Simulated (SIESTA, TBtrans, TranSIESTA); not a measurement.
# Green-function transport: 1 layer of hexagonal BN between Cu(111) leads, 2.1 Å off each face, first of a series, part 3 of 4

Aim: the trend of the conductance over a series that starts from 1 layer of hexagonal BN between Cu(111) leads, 2.1 Å off each face. The current runs along the third cell vector; the first and last atoms are layers of the leads.

SIESTA 5.4.2, TranSIESTA 5.4.2 and TBtrans 5.4.2; PBE, numerical atomic orbitals (DZP), PseudoDojo norm-conserving files converted to PSML; Green functions with half-infinite leads (the session's first sound run).

So far, conductance (G₀): step 4 (transmission at zero bias, 15 atoms, case layers 1) 0.285. Also open channels of the lead: step 4 0.802.

In doubt: a PseudoDojo file used here is known to give poor structures and forces, which bears on pressures, cells, forces and phonons.

### Step 5. The junction at zero bias, 16 atoms, case layers 2

This step: PBE, numerical atomic orbitals (DZP), PseudoDojo norm-conserving files converted to PSML; open system by non-equilibrium Green functions (TranSIESTA 5.4.2).

System of this step: 2 layers of hexagonal BN between Cu(111) leads, 2.1 Å off each face. The cell holds 16 atoms: 12 Cu, 2 B and 2 N. Its edges and angles: a = 2.574 Å, b = 2.574 Å, c = 30.647 Å, α = 90.0°, β = 90.0°, γ = 60.0°. Regions: left electrode layer, 3 atoms (3 Cu); scattering region, 10 atoms (6 Cu, 2 B and 2 N); right electrode layer, 3 atoms (3 Cu). The structure's axis is c.

Changed here: layers 2.

DEV.fdf

```
SystemLabel DEV
NumberOfAtoms 16
NumberOfSpecies 3
%block ChemicalSpeciesLabel
  1 29 Cu
  2 5 B
  3 7 N
%endblock ChemicalSpeciesLabel
LatticeConstant 1.0 Ang
%block LatticeVectors
  2.573869 0.000000 0.000000
  1.286934 2.229036 0.000000
  0.000000 0.000000 30.647105
%endblock LatticeVectors
AtomicCoordinatesFormat Ang
%block AtomicCoordinatesAndAtomicSpecies
  0.000000 0.000000 1.050777 1
  1.286934 0.743012 3.152332 1
  2.573869 1.486024 5.253887 1
  0.000000 0.000000 7.355442 1
  1.286934 0.743012 9.456997 1
  2.573869 1.486024 11.558552 1
  2.573869 1.486024 13.658552 2
  0.000000 0.000000 13.658552 3
  0.000000 0.000000 16.988552 2
  2.573869 1.486024 16.988552 3
  0.000000 0.000000 19.088552 1
  1.286934 0.743012 21.190107 1
  2.573869 1.486024 23.291662 1
  0.000000 0.000000 25.393217 1
  1.286934 0.743012 27.494772 1
  2.573869 1.486024 29.596327 1
%endblock AtomicCoordinatesAndAtomicSpecies
XC.Functional GGA
XC.Authors PBE
PAO.BasisSize DZP
PAO.EnergyShift 0.01 Ry
PAO.SplitNorm 0.15
Mesh.Cutoff 300 Ry
ElectronicTemperature 300 K
Spin non-polarized
MaxSCFIterations 200
SCF.MustConverge true
SCF.DM.Tolerance 0.002
SCF.H.Tolerance 0.03 eV
TS.SCF.DM.Tolerance 0.0001
TS.SCF.H.Tolerance 2.205e-04 Ry
SCF.Mixer.Method Pulay
SCF.Mixer.Weight 0.05
SCF.Mixer.History 10
WriteMullikenPop 1
%block kgrid.MonkhorstPack
  10 0 0 0.0
  0 10 0 0.0
  0 0 2 0.0
%endblock kgrid.MonkhorstPack
%block TS.Elecs
  Left
  Right
%endblock TS.Elecs
%block TS.Elec.Left
  HS ELEC.TSHS
  DM-init bulk
  chemical-potential Left
  semi-inf-direction -A3
  electrode-position 1
  bulk true
  Eta 0.0001 eV
  Out-of-core true
  tbt.Out-of-core false
%endblock TS.Elec.Left
%block TS.Elec.Right
  HS ELEC.TSHS
  DM-init bulk
  chemical-potential Right
  semi-inf-direction +A3
  electrode-position end -1
  bulk true
  Eta 0.0001 eV
  Out-of-core true
  tbt.Out-of-core false
%endblock TS.Elec.Right
%block TS.ChemPots
  Left
  Right
%endblock TS.ChemPots
%block TS.ChemPot.Left
  mu V/2
  contour.eq
    begin
      C-Left
      T-Left
    end
%endblock TS.ChemPot.Left
%block TS.Contour.C-Left
  part circle
  from -130.0 eV + V/2 to -10 kT + V/2
  points 40
  method g-legendre
%endblock TS.Contour.C-Left
%block TS.Contour.T-Left
  part tail
  from prev to inf
  points 10
  method g-fermi
%endblock TS.Contour.T-Left
%block TS.ChemPot.Right
  mu -V/2
  contour.eq
    begin
      C-Right
      T-Right
    end
%endblock TS.ChemPot.Right
%block TS.Contour.C-Right
  part circle
  from -130.0 eV - V/2 to -10 kT - V/2
  points 40
  method g-legendre
%endblock TS.Contour.C-Right
%block TS.Contour.T-Right
  part tail
  from prev to inf
  points 10
  method g-fermi
%endblock TS.Contour.T-Right
TS.Elecs.Neglect.Principal true
TS.Contours.Eq.Pole 2.5 eV
%block TS.Contours.nEq
  neq
%endblock TS.Contours.nEq
%block TS.Contour.nEq.neq
  part line
  from -|V|/2 - 5 kT to |V|/2 + 5 kT
  delta 0.02 eV
  method mid-rule
%endblock TS.Contour.nEq.neq
Diag.ParallelOverK true
SaveElectrostaticPotential true
DM.UseSaveDM true
SolutionMethod transiesta
TS.Voltage 0 eV
TS.SCF.dQ.Converge false
TS.Contours.nEq.Eta 0.005 eV
```

On the command line:

```
$ OMP_NUM_THREADS=1 mpirun -n 4 siesta DEV.fdf > s1.scf0.out
```

Log:

```text
[...]
initatomlists: Number of atoms, orbitals, and projectors:     16   280   248
siesta: k-grid: Number of k-points = 116
ts: Voltage                                         =    0.0000 Volts
Attempting to read DM, EDM from TSDE file... Failed...
Attempting to read DM from file... Failed...
InitMesh: MESH = 24 x 24 x 320 = 184320
[...]
iscf     Eharris(eV)        E_KS(eV)     FreeEng(eV)     dDmax    Ef(eV) dHmax(eV)
[...]
ts-scf:   16   -71366.307670   -71366.268160   -71366.268160  0.000469 -2.609123  0.002806
[...]
ts-scf:   18   -71366.256697   -71366.268241   -71366.268241  0.000149 -2.609123  0.003830
ts-q:   129.759    56.763     0.238    56.763     0.238 -0.141E-02
ts-scf:   19   -71366.261860   -71366.265053   -71366.265053  0.000083 -2.609123  0.002117
[...]
SCF Convergence by DM+H criterion
max |DM_out - DM_in|         :     0.0000826344
max |H_out - H_in|      (eV) :     0.0021170843
     Q(TS) - Q(dev)          :    -0.0014053671
SCF cycle converged after 19 iterations
Total charge                  [Q]  :    243.99859
Excess charge                [dQ]  : -1.40537E-03
siesta:         Total =  -62626.728414
siesta:         Fermi =      -2.609123
Job completed
```

Run time: 2.9 min. Hardware: 4 MPI ranks of Arm Neoverse V1, shared host; peak memory 0.88 GiB.

The open region is not held to a fixed charge; it ends 0.0014 electron under neutrality, which is small. The largest force on an atom between the electrode layers and over 3 Å from them is 1.9 eV/Å, so this geometry lies well off its minimum at this level.

### Step 6. T(E) at 0 V, 16 atoms, case layers 2

This step: PBE, numerical atomic orbitals (DZP), PseudoDojo norm-conserving files converted to PSML; open system by non-equilibrium Green functions (TBtrans 5.4.2).

TBT.fdf

```
TS.Voltage 0 eV
%block TBT.k
  20 0 0 0.0
  0 20 0 0.0
  0 0 1 0.0
%endblock TBT.k
%block TBT.Contour.line
  from -1.02 eV to 1.02 eV
  delta 0.04 eV
  method mid-rule
%endblock TBT.Contour.line
TBT.T.Bulk true
TBT.DOS.Gf true
TBT.T.Eig 0
TBT.Elecs.Eta 0.0001 eV
%include DEV.fdf
```

On the command line:

```
$ OMP_NUM_THREADS=1 mpirun -n 4 tbtrans TBT.fdf > s1.tbt0.out
```

Log:

```text
[set-up: chosen lines alone; mixer, timer, moment and ruler lines and repeats of a warning are left out throughout]
                           *  WELCOME TO TBtrans  *
reinit: Reading from file TBT.fdf
reinit: System Label: DEV
tbt: Number of transport k-points = 202
tbt: Electronic temperature (reference)             =  300.0000 K
tbt: No applied bias
tbt:           >> Electrodes <<
tbt: >> Left
tbt:   Chemical shift                               =    0.000000 eV
tbt:   Electronic temperature                       =  300.000000 K
[...]
tbt:   Electronic temperature                       =  300.000000 K
tbt:   Electrode self-energy imaginary Eta          =  0.1000E-03 eV
ts:              >> TBtrans contour <<
 Left principal cell is perfect!
 Right principal cell is perfect!
Region (10): [A]-device
  [ 4 -- 13 ]
  [ 1 -- 3 ]
  [ 4 -- 6 ]
  [ 14 -- 16 ]
  [ 11 -- 13 ]
Region (4): [TRI] device region
tbt: [memory] sum of electrode and sparse: 5.384 MB
tbt: Estimated file size of DEV.TBT.nc: 11.133 MB
[...]
Currents (ensure entire Fermi function window):
Left -> Right, V [V] / I [A]:  0.00000     V /  0.00000     A
Left -> Right, V [V] / P [W]:  0.00000     V /  0.00000     W
```

It took 62 s on 4 MPI ranks; peak memory 0.25 GiB.

One spin. The transmission by energy, zero at the Fermi level:

```csv
energy (eV),transmission
-1.000,0.0189
-0.960,0.0193
-0.880,0.0339
-0.840,0.0207
-0.800,0.0189
-0.720,0.0206
-0.680,0.0194
-0.640,0.0186
-0.560,0.0175
-0.520,0.0172
-0.440,0.0219
-0.400,0.0207
-0.360,0.0199
-0.280,0.0230
-0.240,0.0238
-0.200,0.0230
-0.120,0.0219
-0.080,0.0219
-0.040,0.0231
0.000,0.0243
0.040,0.0254
0.080,0.0270
0.120,0.0290
0.200,0.0349
0.240,0.0388
0.280,0.0437
0.360,0.0560
0.400,0.0634
0.440,0.0735
0.520,0.0935
0.560,0.103
0.640,0.145
0.680,0.157
0.720,0.169
0.800,0.196
0.840,0.211
0.880,0.200
0.960,0.192
1.000,0.192
```

The conductance is 0.0244 G0, 0.085 times that of the case layers 1. The thermopower is negative, since T(E) rises through the Fermi level. By hand: Mott's formula S = −(π²k²T/3e) d ln T/dE has the factor 7.33 µV/K × eV at 300 K; T(−0.05 eV) = 0.02284 and T(+0.05 eV) = 0.02584 give a slope of 1.23 per eV and S ≈ -9.04 µV/K, against -9.07 from the full integral. Per area that is a resistance of 0.0304 Ω µm².

### Step 7. The junction at zero bias, 19 atoms, case layers 3

This step: PBE, numerical atomic orbitals (DZP), PseudoDojo norm-conserving files converted to PSML; open system by non-equilibrium Green functions (TranSIESTA 5.4.2).

System of this step: 3 layers of hexagonal BN between Cu(111) leads, 2.1 Å off each face. The cell holds 19 atoms: 13 Cu, 3 B and 3 N. Cell: a = 2.574 Å, b = 2.574 Å, c = 36.079 Å, α = 90.0°, β = 90.0°, γ = 60.0°. Regions: left electrode layer, 3 atoms (3 Cu); scattering region, 13 atoms (7 Cu, 3 B and 3 N); right electrode layer, 3 atoms (3 Cu). The structure's axis is c.

Changed here: layers 3.

Edit DEV.fdf of step 5 so:

```diff
@@ -1,3 +1,3 @@
 SystemLabel DEV
-NumberOfAtoms 16
+NumberOfAtoms 19
 NumberOfSpecies 3
@@ -12,3 +12,3 @@
   1.286934 2.229036 0.000000
-  0.000000 0.000000 30.647105
+  0.000000 0.000000 36.078660
 %endblock LatticeVectors
@@ -26,8 +26,11 @@
   2.573869 1.486024 16.988552 3
-  0.000000 0.000000 19.088552 1
-  1.286934 0.743012 21.190107 1
-  2.573869 1.486024 23.291662 1
-  0.000000 0.000000 25.393217 1
-  1.286934 0.743012 27.494772 1
-  2.573869 1.486024 29.596327 1
+  2.573869 1.486024 20.318552 2
+  0.000000 0.000000 20.318552 3
+  2.573869 1.486024 22.418552 1
+  0.000000 0.000000 24.520107 1
+  1.286934 0.743012 26.621662 1
+  2.573869 1.486024 28.723217 1
+  0.000000 0.000000 30.824772 1
+  1.286934 0.743012 32.926327 1
+  2.573869 1.486024 35.027882 1
 %endblock AtomicCoordinatesAndAtomicSpecies
```

On the command line:

```
$ OMP_NUM_THREADS=1 mpirun -n 4 siesta DEV.fdf > s2.scf0.out
```

Log:

```text
[...]
initatomlists: Number of atoms, orbitals, and projectors:     19   325   282
siesta: k-grid: Number of k-points = 116
ts: Voltage                                         =    0.0000 Volts
Attempting to read DM, EDM from TSDE file... Failed...
Attempting to read DM from file... Failed...
InitMesh: MESH = 24 x 24 x 384 = 221184
[...]
iscf     Eharris(eV)        E_KS(eV)     FreeEng(eV)     dDmax    Ef(eV) dHmax(eV)
[...]
ts-scf:   25   -76888.838049   -76888.832659   -76888.832659  0.000400 -2.619794  0.017663
[...]
ts-scf:   27   -76888.834880   -76888.832720   -76888.832720  0.000129 -2.619794  0.010749
ts-q:   156.761    56.763     0.238    56.763     0.236 -0.236E-02
ts-scf:   28   -76888.825710   -76888.829294   -76888.829294  0.000073 -2.619794  0.001336
[...]
SCF Convergence by DM+H criterion
max |DM_out - DM_in|         :     0.0000732360
max |H_out - H_in|      (eV) :     0.0013357162
     Q(TS) - Q(dev)          :    -0.0023614958
SCF cycle converged after 28 iterations
Total charge                  [Q]  :    270.99764
Excess charge                [dQ]  : -2.36150E-03
siesta:         Total =  -68149.292655
siesta:         Fermi =      -2.619794
Job completed
```

Elapsed: 4.7 min, on 4 MPI ranks; peak memory 0.94 GiB.

The open region is not held to a fixed charge; it ends 0.0024 electron under neutrality, which is small. The largest force on an atom between the electrode layers and over 3 Å from them is 1.9 eV/Å, so this geometry lies well off its minimum at this level.

### Step 8. Transmission at zero bias, 19 atoms, case layers 3

This step: PBE, numerical atomic orbitals (DZP), PseudoDojo norm-conserving files converted to PSML; open system by non-equilibrium Green functions (TBtrans 5.4.2).

TBT.fdf is that of step 6.

On the command line:

```
$ OMP_NUM_THREADS=1 mpirun -n 4 tbtrans TBT.fdf > s2.tbt0.out
```

Log:

```text
[set-up: chosen lines alone; mixer, timer, moment and ruler lines and repeats of a warning are left out throughout]
                           *  WELCOME TO TBtrans  *
reinit: Reading from file TBT.fdf
reinit: System Label: DEV
tbt: Number of transport k-points = 202
tbt: Electronic temperature (reference)             =  300.0000 K
tbt: No applied bias
tbt:           >> Electrodes <<
tbt: >> Left
tbt:   Chemical shift                               =    0.000000 eV
tbt:   Electronic temperature                       =  300.000000 K
[...]
tbt:   Electronic temperature                       =  300.000000 K
tbt:   Electrode self-energy imaginary Eta          =  0.1000E-03 eV
ts:              >> TBtrans contour <<
 Left principal cell is perfect!
 Right principal cell is perfect!
Region (13): [A]-device
  [ 4 -- 16 ]
  [ 1 -- 3 ]
  [ 4 -- 6 ]
  [ 17 -- 19 ]
  [ 14 -- 16 ]
Region (5): [TRI] device region
tbt: [memory] sum of electrode and sparse: 6.188 MB
tbt: Estimated file size of DEV.TBT.nc: 12.901 MB
[...]
Currents (ensure entire Fermi function window):
Left -> Right, V [V] / I [A]:  0.00000     V /  0.00000     A
Left -> Right, V [V] / P [W]:  0.00000     V /  0.00000     W
```

It took 64 s on 4 MPI ranks; peak memory 0.25 GiB.

One spin. Transmission against energy, zero at the Fermi level:

```csv
energy (eV),transmission
-1.000,6.6e-4
-0.920,7.0e-4
-0.880,8.0e-4
-0.800,6.7e-4
-0.720,7.0e-4
-0.640,7.1e-4
-0.600,7.2e-4
-0.520,7.2e-4
-0.440,8.2e-4
-0.360,8.4e-4
-0.320,8.8e-4
-0.240,9.1e-4
-0.160,9.1e-4
-0.120,8.9e-4
-0.040,9.4e-4
0.000,9.9e-4
0.040,9.5e-4
0.120,6.8e-4
0.160,6.1e-4
0.240,8.1e-4
0.320,0.00133
0.360,0.00173
0.440,0.00292
0.520,0.00478
0.600,0.0145
0.640,0.00967
0.720,0.0124
0.800,0.0165
0.880,0.0211
0.920,0.0238
1.000,0.0309
```

The conductance is 9.4e-4 G0, 0.0033 times that of the case layers 1. Per area that is a resistance of 0.788 Ω µm².

### Step 9. Self-consistent junction, 0 V, 20 atoms, case layers 4

This step: PBE, numerical atomic orbitals (DZP), PseudoDojo norm-conserving files converted to PSML; open system by non-equilibrium Green functions (TranSIESTA 5.4.2).

System of this step: 4 layers of hexagonal BN between Cu(111) leads, 2.1 Å off each face. The cell holds 20 atoms: 12 Cu, 4 B and 4 N. Its edges and angles: a = 2.574 Å, b = 2.574 Å, c = 37.307 Å, α = 90.0°, β = 90.0°, γ = 60.0°. Regions: left electrode layer, 3 atoms (3 Cu); scattering region, 14 atoms (6 Cu, 4 B and 4 N); right electrode layer, 3 atoms (3 Cu). The structure's axis is c.

Changed here: layers 4.

Edit DEV.fdf of step 7 so:

```diff
@@ -1,3 +1,3 @@
 SystemLabel DEV
-NumberOfAtoms 19
+NumberOfAtoms 20
 NumberOfSpecies 3
@@ -12,3 +12,3 @@
   1.286934 2.229036 0.000000
-  0.000000 0.000000 36.078660
+  0.000000 0.000000 37.307105
 %endblock LatticeVectors
@@ -28,9 +28,10 @@
   0.000000 0.000000 20.318552 3
-  2.573869 1.486024 22.418552 1
-  0.000000 0.000000 24.520107 1
-  1.286934 0.743012 26.621662 1
-  2.573869 1.486024 28.723217 1
-  0.000000 0.000000 30.824772 1
-  1.286934 0.743012 32.926327 1
-  2.573869 1.486024 35.027882 1
+  0.000000 0.000000 23.648552 2
+  2.573869 1.486024 23.648552 3
+  0.000000 0.000000 25.748552 1
+  1.286934 0.743012 27.850107 1
+  2.573869 1.486024 29.951662 1
+  0.000000 0.000000 32.053217 1
+  1.286934 0.743012 34.154772 1
+  2.573869 1.486024 36.256327 1
 %endblock AtomicCoordinatesAndAtomicSpecies
```

On the command line:

```
$ OMP_NUM_THREADS=1 mpirun -n 4 siesta DEV.fdf > s3.scf0.out
```

Log:

```text
[...]
initatomlists: Number of atoms, orbitals, and projectors:     20   332   280
siesta: k-grid: Number of k-points = 116
ts: Voltage                                         =    0.0000 Volts
Attempting to read DM, EDM from TSDE file... Failed...
Attempting to read DM from file... Failed...
InitMesh: MESH = 24 x 24 x 400 = 230400
[...]
iscf     Eharris(eV)        E_KS(eV)     FreeEng(eV)     dDmax    Ef(eV) dHmax(eV)
[...]
ts-scf:   16   -72095.021807   -72095.015208   -72095.015208  0.000118 -2.612130  0.006575
[...]
ts-scf:   18   -72095.008708   -72095.011756   -72095.011756  0.000128 -2.612130  0.000693
ts-q:   145.758    56.763     0.238    56.763     0.238 -0.211E-02
ts-scf:   19   -72095.010088   -72095.010928   -72095.010928  0.000033 -2.612130  0.001159
[...]
SCF Convergence by DM+H criterion
max |DM_out - DM_in|         :     0.0000333169
max |H_out - H_in|      (eV) :     0.0011594295
     Q(TS) - Q(dev)          :    -0.0021129691
SCF cycle converged after 19 iterations
Total charge                  [Q]  :    259.99789
Excess charge                [dQ]  : -2.11297E-03
siesta:         Total =  -63355.474288
siesta:         Fermi =      -2.612130
Job completed
```

Wall time 4.4 min (4 MPI ranks); peak memory 0.96 GiB.

The open region is not held to a fixed charge; it ends 0.0021 electron under neutrality, which is small. The largest force on an atom between the electrode layers and over 3 Å from them is 1.9 eV/Å, so this geometry lies well off its minimum at this level.

### Step 10. Transmission at zero bias, 20 atoms, case layers 4

This step: PBE, numerical atomic orbitals (DZP), PseudoDojo norm-conserving files converted to PSML; open system by non-equilibrium Green functions (TBtrans 5.4.2).

TBT.fdf is that of step 8.

On the command line:

```
$ OMP_NUM_THREADS=1 mpirun -n 4 tbtrans TBT.fdf > s3.tbt0.out
```

Log:

```text
[set-up: chosen lines alone; mixer, timer, moment and ruler lines and repeats of a warning are left out throughout]
                           *  WELCOME TO TBtrans  *
reinit: Reading from file TBT.fdf
reinit: System Label: DEV
tbt: Number of transport k-points = 202
tbt: Electronic temperature (reference)             =  300.0000 K
tbt: No applied bias
tbt:           >> Electrodes <<
tbt: >> Left
tbt:   Chemical shift                               =    0.000000 eV
tbt:   Electronic temperature                       =  300.000000 K
[...]
tbt:   Electronic temperature                       =  300.000000 K
tbt:   Electrode self-energy imaginary Eta          =  0.1000E-03 eV
ts:              >> TBtrans contour <<
 Left principal cell is perfect!
 Right principal cell is perfect!
Region (14): [A]-device
  [ 4 -- 17 ]
  [ 1 -- 3 ]
  [ 4 -- 6 ]
  [ 18 -- 20 ]
  [ 15 -- 17 ]
Region (5): [TRI] device region
tbt: [memory] sum of electrode and sparse: 6.476 MB
tbt: Estimated file size of DEV.TBT.nc: 13.176 MB
[...]
Currents (ensure entire Fermi function window):
Left -> Right, V [V] / I [A]:  0.00000     V /  0.00000     A
Left -> Right, V [V] / P [W]:  0.00000     V /  0.00000     W
```

It took 65 s on 4 MPI ranks; peak memory 0.2 GiB.

One spin. Transmission against energy, zero at the Fermi level:

energy (eV), log10 transmission and a bar from the least value:
```
   -1.000       -4.6 
   -0.960       -4.6 
   -0.880       -4.5 #
   -0.840       -4.5 
   -0.800       -4.5 
   -0.720       -4.3 ##
   -0.680       -4.3 ##
   -0.640       -4.4 ##
   -0.560       -4.4 ##
   -0.520       -4.4 ##
   -0.440       -4.3 ###
   -0.400       -4.3 ###
   -0.360       -4.3 ##
   -0.280       -4.3 ###
   -0.240       -4.2 ###
   -0.200       -4.2 ###
   -0.120       -4.2 ###
   -0.080       -4.2 ###
   -0.040       -4.1 ####
    0.000       -4.1 #####
    0.040       -4.0 #####
    0.080       -4.0 #####
    0.120       -4.0 #####
    0.200       -4.0 #####
    0.240       -4.0 #####
    0.280       -4.0 ######
    0.360       -4.0 ######
    0.400       -4.0 ######
    0.440       -3.9 ######
    0.520       -3.9 #######
    0.560       -3.8 #######
    0.600       -2.2 ######################
    0.640       -2.5 ####################
    0.680       -2.9 ################
    0.720       -2.9 ###############
    0.800       -2.6 ##################
    0.840       -2.3 #####################
    0.880       -2.0 #######################
    0.960       -1.5 ############################
    1.000       -1.3 ##############################
```

The conductance is 8.5e-5 G0, 3.0e-4 times that of the case layers 1. The thermopower is negative, since T(E) rises through the Fermi level. Per area that is a resistance of 8.76 Ω µm².

(Part 3 of 4 ends here.)

[Logs are printed without paths, hosts, clocks, repeated set-up lines and the standing remarks that a program may print on its own settings, such as how far it seeks lower states.]

[Hosts, paths, dates, database ids (printed as entryN), source tags and the programs' standing remarks are cut or masked in the printed files.]

[The hand estimate by Mott's formula is printed only where it lies within 25 % of the full integral.]
